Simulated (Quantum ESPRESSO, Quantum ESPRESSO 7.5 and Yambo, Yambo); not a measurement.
**CdCl2 (1T monolayer): G0W0 with Yambo, start to end**

Wanted: ground state, empty states, screening and self-energy for CdCl2 (1T monolayer).

Calculated with Quantum ESPRESSO 7.5 and Yambo 5.3.0; PBE and many-body steps on it, plane waves.

## Step 1: The structure

The cell holds 3 atoms: 1 Cd and 2 Cl. Cell: a = 3.905 Å, b = 3.905 Å, c = 15.000 Å, α = 90.0°, β = 90.0°, γ = 120.0°. Vacuum lies along c.

The structure was relaxed with PBE. The runs that relaxed it are not among those shown.

## Step 2: Ground state

This step: Quantum ESPRESSO 7.5; DFT, PBE with spin-orbit coupling, plane waves, norm-conserving pseudopotentials.

The ground-state density comes first.

Contents of pw.in:

```
&control
  calculation = 'scf'
  prefix = 'x'
  outdir = 'o'
  pseudo_dir = 'pseudo'
/
&system
  ibrav = 0
  nat = 3
  ntyp = 2
  ecutwfc = 94.0
  nbnd = 44
  force_symmorphic = .true.
  noncolin = .true.
  lspinorb = .true.
/
&electrons
  conv_thr = 1e-10
  electron_maxstep = 80
  mixing_beta = 0.5
/
ATOMIC_SPECIES
  Cd 112.41 Cd.upf
  Cl 35.45 Cl.upf
CELL_PARAMETERS angstrom
  3.9045646920 -0.0000000000 0.0000000000
  -1.9522823460 3.3814522140 0.0000000000
  0.0000000000 0.0000000000 15.0000000000
ATOMIC_POSITIONS crystal
  Cd 0.0000000000 0.0000000000 0.5000000000
  Cl 0.3333333333 0.6666666667 0.5957725174
  Cl 0.6666666667 0.3333333333 0.4042274826
K_POINTS automatic
  9 9 1 0 0 0
```

Started as:

```sh
OMP_NUM_THREADS=1 mpirun -n 4 pw.x -nk 4 -in pw.in > pw.out
```

Output:

```text
Program PWSCF v.7.5 starts

     This program is part of the open-source Quantum ESPRESSO suite
     for quantum simulation of materials; please cite
         "P. Giannozzi et al., J. Phys.:Condens. Matter 21 395502 (2009);
         "P. Giannozzi et al., J. Phys.:Condens. Matter 29 465901 (2017);
         "P. Giannozzi et al., J. Chem. Phys. 152 154105 (2020);
     in publications or presentations arising from this work. More details at
     Message from routine setup:
     using ibrav=0 with symmetry is DISCOURAGED, use correct ibrav instead

     G-vector sticks info

     bravais-lattice index     =            0
     lattice parameter (alat)  =       7.3786  a.u.
     unit-cell volume          =    1336.4839 (a.u.)^3
     number of atoms/cell      =            3
     number of atomic types    =            2
     number of electrons       =        34.00
     number of Kohn-Sham states=           44
     kinetic-energy cutoff     =      94.0000  Ry
     charge density cutoff     =     376.0000  Ry
     scf convergence threshold =      1.0E-10
     mixing beta               =       0.5000
     number of iterations used =            8  plain     mixing
     Exchange-correlation= PBE
                           (   1   4   3   4   0   0   0)
     Non magnetic calculation with spin-orbit

     celldm(1)=   7.378558  celldm(2)=   0.000000  celldm(3)=   0.000000
     celldm(4)=   0.000000  celldm(5)=   0.000000  celldm(6)=   0.000000

     crystal axes: (cart. coord. in units of alat)
               a(1) = (   1.000000  -0.000000   0.000000 )
               a(2) = (  -0.500000   0.866025   0.000000 )
               a(3) = (   0.000000   0.000000   3.841657 )

     reciprocal axes: (cart. coord. in units 2 pi/alat)
               b(1) = (  1.000000  0.577350 -0.000000 )
               b(2) = (  0.000000  1.154701 -0.000000 )
               b(3) = ( -0.000000 -0.000000  0.260304 )
     Pseudo is Norm-conserving + core correction, Zval = 20.0
     Generated using ONCVPSP code by D. R. Hamann
     Using radial grid of 1368 points, 10 beta functions with:
     Pseudo is Norm-conserving + core correction, Zval =  7.0
     Generated using ONCVPSP code by D. R. Hamann
     Using radial grid of 1028 points, 10 beta functions with:
     Cd               20.00   112.41000     Cd( 1.00)
     Cl                7.00    35.45000     Cl( 1.00)

     12 Sym. Ops., with inversion, found

   Cartesian axes

     site n.     atom                  positions (alat units)
         1        Cd     tau(   1) = (   0.0000000   0.0000000   1.9208287  )
         2        Cl     tau(   2) = (  -0.0000000   0.5773503   2.2887539  )
         3        Cl     tau(   3) = (   0.5000000   0.2886751   1.5529035  )

     number of k points=    12
                       cart. coord. in units 2pi/alat
        k(    1) = (   0.0000000   0.0000000   0.0000000), wk =   0.0123457
        k(    2) = (   0.0000000   0.1283001   0.0000000), wk =   0.0740741
        k(    3) = (   0.0000000   0.2566001   0.0000000), wk =   0.0740741
        k(    4) = (   0.0000000   0.3849002   0.0000000), wk =   0.0740741
        k(    5) = (   0.0000000   0.5132002   0.0000000), wk =   0.0740741
        k(    6) = (   0.1111111   0.1924501   0.0000000), wk =   0.0740741
        k(    7) = (   0.1111111   0.3207501   0.0000000), wk =   0.1481481
        k(    8) = (   0.1111111   0.4490502   0.0000000), wk =   0.1481481
        k(    9) = (   0.1111111   0.5773503   0.0000000), wk =   0.0740741
        k(   10) = (   0.2222222   0.3849002   0.0000000), wk =   0.0740741
        k(   11) = (   0.2222222   0.5132002   0.0000000), wk =   0.1481481
        k(   12) = (   0.3333333   0.5773503   0.0000000), wk =   0.0246914

     Dense  grid:   164551 G-vectors     FFT dimensions: (  45,  45, 180)

     Initial potential from superposition of free atoms

     starting charge      33.9997, renormalised to      34.0000
     Starting wfcs are   36 randomized atomic wfcs +    8 random wfcs

     per-process dynamical memory:   281.4 Mb

     Self-consistent Calculation

     iteration #  1     ecut=    94.00 Ry     beta= 0.50

     Threshold (ethr) on eigenvalues was too large:
     Diagonalizing with lowered threshold

     total energy              =    -416.40427468 Ry
     estimated scf accuracy    <       0.15109398 Ry

     iteration #  2     ecut=    94.00 Ry     beta= 0.50

     total energy              =    -416.44313356 Ry
     estimated scf accuracy    <       0.02377800 Ry

     iteration #  3     ecut=    94.00 Ry     beta= 0.50

     total energy              =    -416.44711064 Ry
     estimated scf accuracy    <       0.00174673 Ry

     iteration #  4     ecut=    94.00 Ry     beta= 0.50

     total energy              =    -416.44732393 Ry
     estimated scf accuracy    <       0.00012838 Ry

     iteration #  5     ecut=    94.00 Ry     beta= 0.50

     total energy              =    -416.44734197 Ry
     estimated scf accuracy    <       0.00001057 Ry

     iteration #  6     ecut=    94.00 Ry     beta= 0.50

     total energy              =    -416.44734324 Ry
     estimated scf accuracy    <       0.00000026 Ry

     iteration #  7     ecut=    94.00 Ry     beta= 0.50

     total energy              =    -416.44734338 Ry
     estimated scf accuracy    <       0.00000002 Ry

     iteration #  8     ecut=    94.00 Ry     beta= 0.50

     total energy              =    -416.44734339 Ry
     estimated scf accuracy    <          3.4E-09 Ry

     iteration #  9     ecut=    94.00 Ry     beta= 0.50

     total energy              =    -416.44734339 Ry
     estimated scf accuracy    <          2.1E-10 Ry

     iteration # 10     ecut=    94.00 Ry     beta= 0.50

     total energy              =    -416.44734339 Ry
     estimated scf accuracy    <          1.1E-10 Ry

     iteration # 11     ecut=    94.00 Ry     beta= 0.50

     End of self-consistent calculation

          k = 0.0000 0.0000 0.0000 ( 20595 PWs)   bands (ev):

  -103.5803-103.5803 -68.7002 -68.7002 -62.8897 -62.8897 -62.8839 -62.8839
   -16.9579 -16.9579 -16.4431 -16.4431 -10.1942 -10.1942 -10.0992 -10.0992
    -9.6101  -9.6101  -9.3727  -9.3727  -9.3465  -9.3465  -6.0138  -6.0138
    -4.1944  -4.1944  -4.0607  -4.0607  -4.0439  -4.0439  -3.6083  -3.6083
    -3.5599  -3.5599   0.3184   0.3184   2.6535   2.6535   4.1276   4.1276
     4.3984   4.3984   5.5093   5.5093

          k = 0.0000 0.1283 0.0000 ( 20603 PWs)   bands (ev):

  -103.5803-103.5803 -68.7003 -68.7003 -62.8898 -62.8898 -62.8840 -62.8840
   -16.9119 -16.9119 -16.4417 -16.4417 -10.1726 -10.1726 -10.0813 -10.0813
    -9.5830  -9.5830  -9.3751  -9.3751  -9.3399  -9.3399  -6.0563  -6.0563
    -4.3788  -4.3788  -4.1899  -4.1899  -4.0484  -4.0484  -3.8115  -3.8115
    -3.5896  -3.5896   0.6217   0.6217   3.0309   3.0309   4.1831   4.1831
     4.5311   4.5311   5.1825   5.1825

          k = 0.0000 0.2566 0.0000 ( 20590 PWs)   bands (ev):

  -103.5803-103.5803 -68.7004 -68.7004 -62.8898 -62.8898 -62.8843 -62.8843
   -16.7907 -16.7907 -16.4393 -16.4393 -10.1351 -10.1351 -10.0205 -10.0205
    -9.5297  -9.5297  -9.3609  -9.3609  -9.3149  -9.3149  -6.2044  -6.2044
    -4.9236  -4.9236  -4.4415  -4.4415  -4.2707  -4.2707  -3.9264  -3.9264
    -3.6024  -3.6024   1.1599   1.1599   3.5544   3.5544   4.4041   4.4041
     4.9203   4.9203   5.1918   5.1918

          k = 0.0000 0.3849 0.0000 ( 20584 PWs)   bands (ev):

     [... further k-points ...]

     highest occupied, lowest unoccupied level (ev):    -3.5599    0.3184

!    total energy              =    -416.44734339 Ry
     estimated scf accuracy    <          8.8E-13 Ry

     The total energy is the sum of the following terms:
     one-electron contribution =   -1075.78889407 Ry
     hartree contribution      =     536.88056840 Ry
     xc contribution           =     -66.40727583 Ry
     ewald contribution        =     188.86825810 Ry

     convergence has been achieved in  11 iterations

     XML data file, charge density, pseudopotentials, collected wavefunctions

=------------------------------------------------------------------------------=
   JOB DONE.
=------------------------------------------------------------------------------=
```

Wall time 2.6 min (4 MPI ranks of Arm Neoverse V1, shared host); peak memory 2 GiB; 10 min of CPU time.

Numbers from this step:

```yaml
total_energy: -5666.0548 eV
gap: 3.878 eV
k_of_the_valence_top: 0, 0, 0
k_of_the_conduction_bottom: 0, 0, 0
least_direct_gap: 3.878 eV
```

The gap is direct, at Γ.

## Step 3: Bands along the symmetry lines

The cheap functional maps the bands first; the places of the edges decide which points the dearer methods must see.

Contents of pw.in:

```
&control
  calculation = 'bands'
  prefix = 'x'
  outdir = 'o'
  pseudo_dir = 'pseudo'
/
&system
  ibrav = 0
  nat = 3
  ntyp = 2
  ecutwfc = 94.0
  nbnd = 46
  force_symmorphic = .true.
  noncolin = .true.
  lspinorb = .true.
/
&electrons
  conv_thr = 1e-9
  electron_maxstep = 80
  diago_full_acc = .true.
  diago_thr_init = 5e-6
/
ATOMIC_SPECIES
  Cd 112.41 Cd.upf
  Cl 35.45 Cl.upf
CELL_PARAMETERS angstrom
  3.9045646920 -0.0000000000 0.0000000000
  -1.9522823460 3.3814522140 0.0000000000
  0.0000000000 0.0000000000 15.0000000000
ATOMIC_POSITIONS crystal
  Cd 0.0000000000 0.0000000000 0.5000000000
  Cl 0.3333333333 0.6666666667 0.5957725174
  Cl 0.6666666667 0.3333333333 0.4042274826
K_POINTS crystal
  25
  0.00000000 0.00000000 0.00000000 1
  0.06250000 0.00000000 0.00000000 1
  0.12500000 0.00000000 0.00000000 1
  0.18750000 0.00000000 0.00000000 1
  0.25000000 0.00000000 0.00000000 1
  0.31250000 0.00000000 0.00000000 1
  0.37500000 0.00000000 0.00000000 1
  0.43750000 0.00000000 0.00000000 1
  0.50000000 0.00000000 0.00000000 1
  0.47916667 0.04166667 0.00000000 1
  0.45833333 0.08333333 0.00000000 1
  0.43750000 0.12500000 0.00000000 1
  0.41666666 0.16666666 0.00000000 1
  0.39583333 0.20833333 0.00000000 1
  0.37500000 0.25000000 0.00000000 1
  0.35416666 0.29166666 0.00000000 1
  0.33333333 0.33333333 0.00000000 1
  0.29166666 0.29166666 0.00000000 1
  0.25000000 0.25000000 0.00000000 1
  0.20833333 0.20833333 0.00000000 1
  0.16666666 0.16666666 0.00000000 1
  0.12500000 0.12500000 0.00000000 1
  0.08333333 0.08333333 0.00000000 1
  0.04166667 0.04166667 0.00000000 1
  0.00000000 0.00000000 0.00000000 1
```

Output:

```text
[banner, memory and clock lines left out]
Program PWSCF v.7.5 starts

     Atomic positions and unit cell read from directory:
     o/x.save/

     Message from routine setup:
     using ibrav=0 with symmetry is DISCOURAGED, use correct ibrav instead

     G-vector sticks info

     bravais-lattice index     =            0
     lattice parameter (alat)  =       7.3786  a.u.
     unit-cell volume          =    1336.4839 (a.u.)^3
     number of atoms/cell      =            3
     number of atomic types    =            2
     number of electrons       =        34.00
     number of Kohn-Sham states=           46
     kinetic-energy cutoff     =      94.0000  Ry
     charge density cutoff     =     376.0000  Ry
     Exchange-correlation= PBE
                           (   1   4   3   4   0   0   0)
     Non magnetic calculation with spin-orbit

     celldm(1)=   7.378558  celldm(2)=   0.000000  celldm(3)=   0.000000
     celldm(4)=   0.000000  celldm(5)=   0.000000  celldm(6)=   0.000000

     crystal axes: (cart. coord. in units of alat)
               a(1) = (   1.000000  -0.000000   0.000000 )
               a(2) = (  -0.500000   0.866025   0.000000 )
               a(3) = (   0.000000   0.000000   3.841657 )

     reciprocal axes: (cart. coord. in units 2 pi/alat)
               b(1) = (  1.000000  0.577350 -0.000000 )
               b(2) = (  0.000000  1.154701 -0.000000 )
               b(3) = ( -0.000000 -0.000000  0.260304 )
     Pseudo is Norm-conserving + core correction, Zval = 20.0
     Generated using ONCVPSP code by D. R. Hamann
     Using radial grid of 1368 points, 10 beta functions with:
     Pseudo is Norm-conserving + core correction, Zval =  7.0
     Generated using ONCVPSP code by D. R. Hamann
     Using radial grid of 1028 points, 10 beta functions with:
     Cd               20.00   112.41000     Cd( 1.00)
     Cl                7.00    35.45000     Cl( 1.00)

     12 Sym. Ops., with inversion, found

   Cartesian axes

     site n.     atom                  positions (alat units)
         1        Cd     tau(   1) = (   0.0000000   0.0000000   1.9208287  )
         2        Cl     tau(   2) = (  -0.0000000   0.5773503   2.2887539  )
         3        Cl     tau(   3) = (   0.5000000   0.2886751   1.5529035  )

     number of k points=    25
                       cart. coord. in units 2pi/alat
        k(    1) = (   0.0000000   0.0000000   0.0000000), wk =   0.0400000
        k(    2) = (   0.0625000   0.0360844   0.0000000), wk =   0.0400000
        k(    3) = (   0.1250000   0.0721688   0.0000000), wk =   0.0400000
[...]
[... 13 further rows ...]
        k(   24) = (   0.0416667   0.0721688   0.0000000), wk =   0.0400000
        k(   25) = (   0.0000000   0.0000000   0.0000000), wk =   0.0400000

     Dense  grid:   164551 G-vectors     FFT dimensions: (  45,  45, 180)

     The potential is recalculated from file :
     o/x.save/charge-density

     Starting wfcs are   36 randomized atomic wfcs +   10 random wfcs

     Band Structure Calculation

     End of band structure calculation

          k = 0.0000 0.0000 0.0000 ( 20595 PWs)   bands (ev):

  -103.5803-103.5803 -68.7002 -68.7002 -62.8898 -62.8898 -62.8840 -62.8840
   -16.9579 -16.9579 -16.4431 -16.4431 -10.1942 -10.1942 -10.0992 -10.0992
    -9.6101  -9.6101  -9.3727  -9.3727  -9.3465  -9.3465  -6.0138  -6.0138
    -4.1944  -4.1944  -4.0607  -4.0607  -4.0439  -4.0439  -3.6083  -3.6083
[...]
4.3984   4.3984   5.5094   5.5094   5.7882   5.7886

          k = 0.0625 0.0361 0.0000 ( 20615 PWs)   bands (ev):

  -103.5803-103.5803 -68.7003 -68.7003 -62.8898 -62.8898 -62.8840 -62.8840
[...]
4.4407   4.4407   5.3825   5.3825   5.7402   5.7403

          k = 0.1250 0.0722 0.0000 ( 20615 PWs)   bands (ev):

  -103.5803-103.5803 -68.7003 -68.7003 -62.8898 -62.8898 -62.8841 -62.8841
[...]
4.5660   4.5660   5.1366   5.1366   5.8675   5.8675

[...]
k = 0.0417 0.0722 0.0000 ( 20613 PWs)   bands (ev):

  -103.5803-103.5803 -68.7003 -68.7003 -62.8898 -62.8898 -62.8840 -62.8840
[...]
4.4547   4.4547   5.3422   5.3422   5.7507   5.7515

          k = 0.0000 0.0000 0.0000 ( 20595 PWs)   bands (ev):

  -103.5803-103.5803 -68.7002 -68.7002 -62.8898 -62.8898 -62.8840 -62.8840
[...]
-4.1944  -4.1944  -4.0607  -4.0607  -4.0439  -4.0439  -3.6083  -3.6083
    -3.5599  -3.5599   0.3184   0.3184   2.6535   2.6535   4.1276   4.1277
     4.3984   4.3984   5.5093   5.5094   5.7880   5.7882

     XML data file, pseudopotentials, collected wavefunctions
```

The job ended after 1.9 min (4 MPI ranks; peak memory 1.2 GiB; 7.4 min of CPU time).

This step gave:

```
gap                        : 3.878 eV
k of the valence top       : 0, 0, 0
k of the conduction bottom : 0, 0, 0
least direct gap           : 3.878 eV
```

The gap is 3.878 eV, as in the run before at this level.

The electronic bands at the labelled points (eV, zero at the top of the highest filled band):

```tsv
point	band 31	band 32	band 33	band 34	band 35	band 36	band 37	band 38
Γ	-0.05	-0.05	0.00	0.00	3.88	3.88	6.21	6.21
halfway	-0.33	-0.33	-0.04	-0.04	4.81	4.81	7.12	7.12
M	-0.15	-0.15	-0.05	-0.05	4.77	4.77	7.10	7.10
halfway	-0.26	-0.26	-0.14	-0.14	5.05	5.05	7.72	7.72
K	-0.25	-0.25	-0.23	-0.23	5.28	5.28	8.52	8.52
halfway	-0.30	-0.30	-0.19	-0.19	4.98	4.98	7.72	7.72
Γ	-0.05	-0.05	0.00	0.00	3.88	3.88	6.21	6.21
```

(Continued in part 2 of 3.)

[Paths, hosts, dates, memory and timing lines, banners, echoed tables and standing remarks are left out of the program output.]

[Logs are printed without paths, hosts, clocks, repeated set-up lines and the standing remarks that a program may print on its own settings, such as how far it seeks lower states.]

[Runs of the session that timed out or met a known fault of the program may be left out.]

[Hosts, paths, dates, database ids (printed as entryN), source tags and the programs' standing remarks are cut or masked in the printed files.]
